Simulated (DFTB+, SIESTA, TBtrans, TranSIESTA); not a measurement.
# tetrafluorobenzenedithiolate between two Ag chains (relaxed at zero bias, lead layers held): electron transport, part 2 of 4

Which level of theory is enough for the transmission of tetrafluorobenzenedithiolate between two Ag chains (relaxed at zero bias, lead layers held)? The current runs along the third cell vector; the first and last atoms are layers of the leads.

SIESTA 5.4.2, TranSIESTA 5.4.2, TBtrans 5.4.2, DFTB+ 25.1 and DFTB+ 25.1, with a numpy script; PBE, numerical atomic orbitals (DZP), PseudoDojo norm-conserving files converted to PSML; other levels are named step by step (the session's first sound run).

So far. Step 2 (Relaxation with the leads held): The path lists 15 of the run's 16 geometries; the energy of the last one is missing from the table. From the first geometry to the last the energy changes by -0.408 eV. Step 3 (The electrode): SIESTA lists orbital radii in bohr. The longest on the lead's atoms, 6.90 bohr, is 3.65 Å, so two such orbitals overlap up to 7.30 Å; the nearest atoms of layers two apart are 10.64 Å apart.

### 4. Self-consistent junction, 0 V, case PBE, DZP

This step: PBE, numerical atomic orbitals (DZP), PseudoDojo norm-conserving files converted to PSML; open system by non-equilibrium Green functions (TranSIESTA 5.4.2).

System of this step: tetrafluorobenzenedithiolate between two Ag chains as built, then relaxed. The cell holds 22 atoms: 10 Ag, 2 S, 6 C and 4 F. Its edges and angles: a = 15.085 Å, b = 9.000 Å, c = 33.359 Å, α = 90.0°, β = 90.0°, γ = 90.0°. Regions: left electrode layer, 3 atoms (3 Ag); scattering region, 16 atoms (4 Ag, 2 S, 6 C and 4 F); right electrode layer, 3 atoms (3 Ag). Vacuum lies along a and b. The structure's axis is c.

Now the junction itself. A periodic cycle gives a start, then the density is found from Green functions with open boundaries, summed on a complex contour that starts below the deepest valence shell.

File DEV.fdf:

```
SystemLabel DEV
NumberOfAtoms 22
NumberOfSpecies 4
%block ChemicalSpeciesLabel
  1 47 Ag
  2 16 S
  3 6 C
  4 9 F
%endblock ChemicalSpeciesLabel
LatticeConstant 1.0 Ang
%block LatticeVectors
  15.084560 0.000000 0.000000
  0.000000 9.000000 0.000000
  0.000000 0.000000 33.358715
%endblock LatticeVectors
AtomicCoordinatesFormat Ang
%block AtomicCoordinatesAndAtomicSpecies
  7.542280 4.500000 1.330000 1
  7.542280 4.500000 3.990000 1
  7.542280 4.500000 6.650000 1
  7.569608 4.500000 9.314501 1
  7.746761 4.500000 12.003470 1
  9.590463 4.499998 13.481022 2
  9.393384 4.500001 15.205035 3
  6.999081 4.500002 15.315073 4
  11.787656 4.500002 15.334507 4
  10.605246 4.500003 15.980367 3
  8.180975 4.500003 15.974087 3
  8.180979 4.500005 17.384635 3
  10.605245 4.500005 17.378355 3
  11.787655 4.500007 18.024214 4
  6.999082 4.500007 18.043648 4
  9.393382 4.500007 18.153684 3
  9.590447 4.500013 19.877693 2
  7.746775 4.500002 21.355240 1
  7.569609 4.499999 24.044217 1
  7.542280 4.500000 26.708715 1
  7.542280 4.500000 29.368715 1
  7.542280 4.500000 32.028715 1
%endblock AtomicCoordinatesAndAtomicSpecies
XC.Functional GGA
XC.Authors PBE
PAO.BasisSize DZP
PAO.EnergyShift 0.01 Ry
PAO.SplitNorm 0.15
Mesh.Cutoff 300 Ry
ElectronicTemperature 300 K
Spin non-polarized
MaxSCFIterations 200
SCF.MustConverge true
SCF.DM.Tolerance 0.002
SCF.H.Tolerance 0.03 eV
TS.SCF.DM.Tolerance 0.0001
TS.SCF.H.Tolerance 2.205e-04 Ry
SCF.Mixer.Method Pulay
SCF.Mixer.Weight 0.1
SCF.Mixer.History 10
WriteMullikenPop 1
%block kgrid.MonkhorstPack
  1 0 0 0.0
  0 1 0 0.0
  0 0 5 0.0
%endblock kgrid.MonkhorstPack
%block TS.Elecs
  Left
  Right
%endblock TS.Elecs
%block TS.Elec.Left
  HS ELEC.TSHS
  DM-init bulk
  chemical-potential Left
  semi-inf-direction -A3
  electrode-position 1
  bulk true
  Eta 0.0001 eV
  Out-of-core true
  tbt.Out-of-core false
%endblock TS.Elec.Left
%block TS.Elec.Right
  HS ELEC.TSHS
  DM-init bulk
  chemical-potential Right
  semi-inf-direction +A3
  electrode-position end -1
  bulk true
  Eta 0.0001 eV
  Out-of-core true
  tbt.Out-of-core false
%endblock TS.Elec.Right
%block TS.ChemPots
  Left
  Right
%endblock TS.ChemPots
%block TS.ChemPot.Left
  mu V/2
  contour.eq
    begin
      C-Left
      T-Left
    end
%endblock TS.ChemPot.Left
%block TS.Contour.C-Left
  part circle
  from -110.0 eV + V/2 to -10 kT + V/2
  points 40
  method g-legendre
%endblock TS.Contour.C-Left
%block TS.Contour.T-Left
  part tail
  from prev to inf
  points 10
  method g-fermi
%endblock TS.Contour.T-Left
%block TS.ChemPot.Right
  mu -V/2
  contour.eq
    begin
      C-Right
      T-Right
    end
%endblock TS.ChemPot.Right
%block TS.Contour.C-Right
  part circle
  from -110.0 eV - V/2 to -10 kT - V/2
  points 40
  method g-legendre
%endblock TS.Contour.C-Right
%block TS.Contour.T-Right
  part tail
  from prev to inf
  points 10
  method g-fermi
%endblock TS.Contour.T-Right
TS.Elecs.Neglect.Principal true
TS.Contours.Eq.Pole 2.5 eV
%block TS.Contours.nEq
  neq
%endblock TS.Contours.nEq
%block TS.Contour.nEq.neq
  part line
  from -|V|/2 - 5 kT to |V|/2 + 5 kT
  delta 0.02 eV
  method mid-rule
%endblock TS.Contour.nEq.neq
SaveElectrostaticPotential true
DM.UseSaveDM true
SolutionMethod transiesta
TS.Voltage 0 eV
TS.SCF.dQ.Converge false
TS.Contours.nEq.Eta 0.005 eV
```

Started as:

```bash
OMP_NUM_THREADS=1 mpirun -n 2 siesta DEV.fdf > dzp.scf0.out
```

The log of the run:

```text
[set-up: chosen lines alone; mixer, timer, moment and ruler lines and repeats of a warning are left out throughout]
                           *  WELCOME TO SIESTA  *
reinit: Reading from file DEV.fdf
reinit: System Label: DEV
Semicore shell(s) with  8 electrons included in the valence for Ag
# WARNING: This information might be incomplete!
siesta: System type = chain
initatomlists: Number of atoms, orbitals, and projectors:     22   346   316
redata: Spin configuration                          = none
redata: Mesh Cutoff                                 =   300.0000 Ry
redata: Max. number of SCF Iter                     =      200
Total number of electrons:   254.000000
siesta: k-grid: Number of k-points = 3
ts: Voltage                                         =    0.0000 Volts
ts: Electronic temperature                          =  300.000000 K
ts: Solution method                                 =    BTD
ts:           >> Electrodes <<
ts: >> Left
ts:   Semi-infinite direction for electrode         = negative wrt. E3
ts:   Chemical shift                                =    0.000000 eV
ts:   Electronic temperature                        =  300.000000 K
ts:   Bulk H, S in electrode region                 =    T
ts: >> Right
ts:   Semi-infinite direction for electrode         = positive wrt. E3
ts:   Chemical shift                                =    0.000000 eV
ts:   Electronic temperature                        =  300.000000 K
ts:   Bulk H, S in electrode region                 =    T
ts:            >> Residual contour <<
ts:    Number of poles                              =   16
ts:          >> Equilibrium contour <<
 Left principal cell is perfect!
 Right principal cell is perfect!
Attempting to read DM, EDM from TSDE file... Failed...
Attempting to read DM from file... Failed...
transiesta: Initialization run using siesta
InitMesh: MESH = 160 x 96 x 360 = 5529600
InitMesh: Mesh cutoff (required, used) =   300.000   310.940 Ry
[...]
iscf     Eharris(eV)        E_KS(eV)     FreeEng(eV)     dDmax    Ef(eV) dHmax(eV)
   scf:    1   -46165.031179   -46327.617011   -46327.663818  1.795181 -2.217670 21.740248
   scf:    2   -46412.280710   -46384.805924   -46384.843746  1.063486 -2.996607 20.367370
   scf:    3   -46405.187420   -46398.236656   -46398.248519  0.425205 -3.584209  6.683635
   scf:    4   -46386.160399   -46399.455631   -46399.455712  0.615844 -3.610597 12.000737
   scf:    5   -46399.405897   -46399.430777   -46399.430851  0.000729 -3.607485 12.030635
   scf:    6   -46387.541571   -46402.319409   -46402.319926  0.555975 -4.281412  9.455174
   scf:    7   -46405.162377   -46403.970348   -46403.971180  0.127698 -4.436242  7.127690
   scf:    8   -46405.689049   -46404.894519   -46404.915811  0.042150 -4.287816  5.191434
   scf:    9   -46388.845223   -46401.871840   -46401.887735  0.575649 -4.111970  9.575203
   scf:   10   -46404.531222   -46403.272097   -46403.314051  0.062873 -4.149902  7.790990
   scf:   11   -46404.174071   -46405.957924   -46406.015038  0.391626 -4.225532  1.964825
   scf:   12   -46398.914060   -46404.130307   -46404.182815  0.349184 -4.163455  6.502244
   scf:   13   -46404.982515   -46404.570208   -46404.628657  0.029415 -4.179586  5.734761
   scf:   14   -46401.991400   -46405.450599   -46405.490609  0.387935 -4.265631  3.869523
   scf:   15   -46405.506643   -46405.478773   -46405.519618  0.002666 -4.264021  3.787558
   scf:   16   -46406.193493   -46405.882736   -46405.937522  0.055158 -4.248308  2.377879
   scf:   17   -46405.909574   -46406.116664   -46406.186938  0.123699 -4.222632  0.679650
   scf:   18   -46406.143642   -46406.132016   -46406.201607  0.011459 -4.225028  0.401948
   scf:   19   -46406.128842   -46406.130462   -46406.200162  0.001658 -4.226455  0.439357
   scf:   20   -46406.140303   -46406.141053   -46406.209259  0.019922 -4.230606  0.050072
   scf:   21   -46406.112925   -46406.131907   -46406.201534  0.018729 -4.228089  0.403503
   scf:   22   -46406.144109   -46406.140063   -46406.208823  0.012062 -4.230387  0.108518
   scf:   23   -46406.141263   -46406.141042   -46406.209379  0.005195 -4.231308  0.017383
   scf:   24   -46406.140833   -46406.140956   -46406.209390  0.001129 -4.231184  0.010395
SCF Convergence by DM+H criterion
max |DM_out - DM_in|         :     0.0011291112
max |H_out - H_in|      (eV) :     0.0103954649
SCF cycle converged after 24 iterations
[...]
*  WELCOME TO TRANSIESTA  *
[...]
transiesta: Initializing bulk DM in electrodes.
[...]
transiesta: Charge distribution, target =    254.00000
Total charge                  [Q]  :    254.06110
Device                        [D]  :    139.69855
Left                          [E1] :    56.64804
Left                 / device [C1] :     0.35725
Right                         [E2] :    56.64804
Right                / device [C2] :     0.35726
Other                         [O]  :      0.35196
Excess charge                [dQ]  :  6.10962E-02
[... further lines left out ...]
ts-q:   139.651    56.648     0.358    56.648     0.358  0.152E-01
ts-scf:    3   -54806.504776   -54800.551274   -54800.551274  0.356110 -4.231184  0.463536
ts-q:   139.831    56.648     0.354    56.648     0.354  0.186E+00
ts-scf:    4   -54801.620057   -54801.155257   -54801.155257  0.062414 -4.231184  0.930252
ts-q:   138.976    56.648     0.355    56.648     0.355 -0.667E+00
ts-scf:    5   -54788.862259   -54796.325191   -54796.325191  0.265298 -4.231184  5.112450
ts-q:   139.724    56.648     0.351    56.648     0.351  0.738E-01
ts-scf:    6   -54803.661916   -54800.663010   -54800.663010  0.231683 -4.231184  0.151292
ts-q:   139.713    56.648     0.350    56.648     0.350  0.606E-01
ts-scf:    7   -54800.516756   -54800.589420   -54800.589420  0.002659 -4.231184  0.080765
ts-q:   139.702    56.648     0.350    56.648     0.350  0.499E-01
ts-scf:    8   -54800.512265   -54800.550682   -54800.550682  0.003952 -4.231184  0.011050
ts-q:   139.694    56.648     0.350    56.648     0.350  0.416E-01
ts-scf:    9   -54800.471137   -54800.510737   -54800.510737  0.002130 -4.231184  0.060389
ts-q:   139.699    56.648     0.350    56.648     0.350  0.471E-01
ts-scf:   10   -54800.565897   -54800.538506   -54800.538506  0.001037 -4.231184  0.034332
ts-q:   139.699    56.648     0.350    56.648     0.350  0.469E-01
ts-scf:   11   -54800.531837   -54800.535166   -54800.535166  0.000286 -4.231184  0.030248
ts-q:   139.700    56.648     0.350    56.648     0.350  0.473E-01
ts-scf:   12   -54800.536407   -54800.535801   -54800.535801  0.000292 -4.231184  0.024144
ts-q:   139.703    56.648     0.350    56.648     0.350  0.507E-01
ts-scf:   13   -54800.565552   -54800.550808   -54800.550808  0.001049 -4.231184  0.000515
ts-q:   139.703    56.648     0.350    56.648     0.350  0.507E-01
ts-scf:   14   -54800.551296   -54800.551054   -54800.551054  0.000012 -4.231184  0.000241
SCF Convergence by DM+H criterion
max |DM_out - DM_in|         :     0.0000120258
max |H_out - H_in|      (eV) :     0.0002411089
     Q(TS) - Q(dev)          :     0.0507369452
SCF cycle converged after 14 iterations
[...]
siesta: E_KS(eV) =           -46406.3138
[...]
Max    0.161051    constrained
[...]
Max    0.101323    constrained
[...]
transiesta: Charge distribution, target =    254.00000
Total charge                  [Q]  :    254.05074
Device                        [D]  :    139.70319
Left                          [E1] :    56.64804
Left                 / device [C1] :     0.34975
Right                         [E2] :    56.64804
Right                / device [C2] :     0.34975
Other                         [O]  :      0.35196
Excess charge                [dQ]  :  5.07369E-02
[...]
siesta: Final energy (eV):
siesta:  Band Struct. =   -6964.736833
siesta:       Kinetic =   17167.714686
siesta:       Hartree =   44683.534704
siesta:         Edftu =       0.000000
siesta:       Eso     =       0.000000
siesta:    Ext. field =       0.000000
siesta:         Exch. =   -7011.215593
siesta:         Corr. =    -414.343564
siesta:     Bulk bias =       0.000000
siesta:   Exch.-corr. =   -7425.559157
siesta:  Ion-electron = -107006.343233
siesta:       Ion-ion =    6174.339237
siesta:       Ekinion =       0.000000
siesta: D3 dispersion =       0.000000
siesta:         Total =  -46406.313764
ts:         E-dN  =       0.000000
ts:     Band Stru =   -3332.200011
ts:       Kinetic =    8447.851182
ts:      Ion-elec = -106680.717019
ts:         Total =  -54800.551054
siesta:         Fermi =      -4.231184
siesta: Atomic forces (eV/Ang):
siesta:      1   -0.000012    0.000000   -0.003143
siesta:      2    0.002130   -0.000000   -0.161051
siesta:      3   -0.028644    0.000000    0.060525
siesta:      4    0.047702    0.000000    0.101323
siesta:      5    0.036823    0.000000   -0.036164
siesta:      6   -0.011963   -0.000002   -0.022869
siesta:      7   -0.011055    0.000006    0.014176
siesta:      8   -0.015773    0.000001    0.006954
siesta:      9    0.010619    0.000001   -0.000342
siesta:     10   -0.044476   -0.000005    0.016173
siesta:     11    0.002965   -0.000006   -0.024384
siesta:     12    0.002642    0.000007    0.024229
siesta:     13   -0.044424    0.000004   -0.016220
siesta:     14    0.010625   -0.000001    0.000375
siesta:     15   -0.015723   -0.000001   -0.006951
siesta:     16   -0.010950   -0.000005   -0.014158
siesta:     17   -0.011733    0.000002    0.022912
siesta:     18    0.036663    0.000001    0.036294
siesta:     19    0.047703   -0.000001   -0.101315
siesta:     20   -0.028642    0.000001   -0.060553
siesta:     21    0.002130   -0.000000    0.161044
siesta:     22   -0.000012    0.000000    0.003143
siesta: ----------------------------------------
siesta:    Tot   -0.023406    0.000002    0.000002
[...]
WARNING: BASIS_ENTHALPY and BASIS_HARRIS_ENTHALPY files are deprecated. They will be removed in future releases.
[...]
Mulliken Atomic Populations:
Atom #   charge [q] valence [e]  Species
     1     0.000000   19.000000  Ag
     2     0.000834   18.999166  Ag
     3     0.000268   18.999732  Ag
     4    -0.059356   19.059356  Ag
     5     0.100723   18.899277  Ag
     6    -0.098406    6.098406  S
     7     0.072088    3.927912  C
     8     0.018819    6.981181  F
     9     0.020933    6.979067  F
    10    -0.046727    4.046727  C
    11    -0.034543    4.034543  C
    12    -0.034542    4.034542  C
    13    -0.046728    4.046728  C
    14     0.020933    6.979067  F
    15     0.018816    6.981184  F
    16     0.072089    3.927911  C
    17    -0.098405    6.098405  S
    18     0.100720   18.899280  Ag
    19    -0.059355   19.059355  Ag
    20     0.000268   18.999732  Ag
    21     0.000834   18.999166  Ag
    22    -0.000000   19.000000  Ag
--------------------
 Total    -0.050737
[...]
dhscf: Vacuum level (max, mean) =    0.608500    0.133383 eV
[...]
Job completed
Job completed
```

Wall time 55 s (2 MPI ranks of AMD EPYC 9R45, shared host); peak memory 1.2 GiB.

This step gave:

- orbitals: 346
- excess charge of the open region: 0.0507 e

The open region is not held to a fixed charge; it ends 0.051 electron over neutrality, which can shift levels.

(Continued in part 3 of 4.)

[Logs are printed without paths, hosts, clocks, repeated set-up lines and the standing remarks that a program may print on its own settings, such as how far it seeks lower states.]

[Hosts, paths, dates, database ids (printed as entryN), source tags and the programs' standing remarks are cut or masked in the printed files.]

[The hand estimate by Mott's formula is printed only where it lies within 25 % of the full integral.]
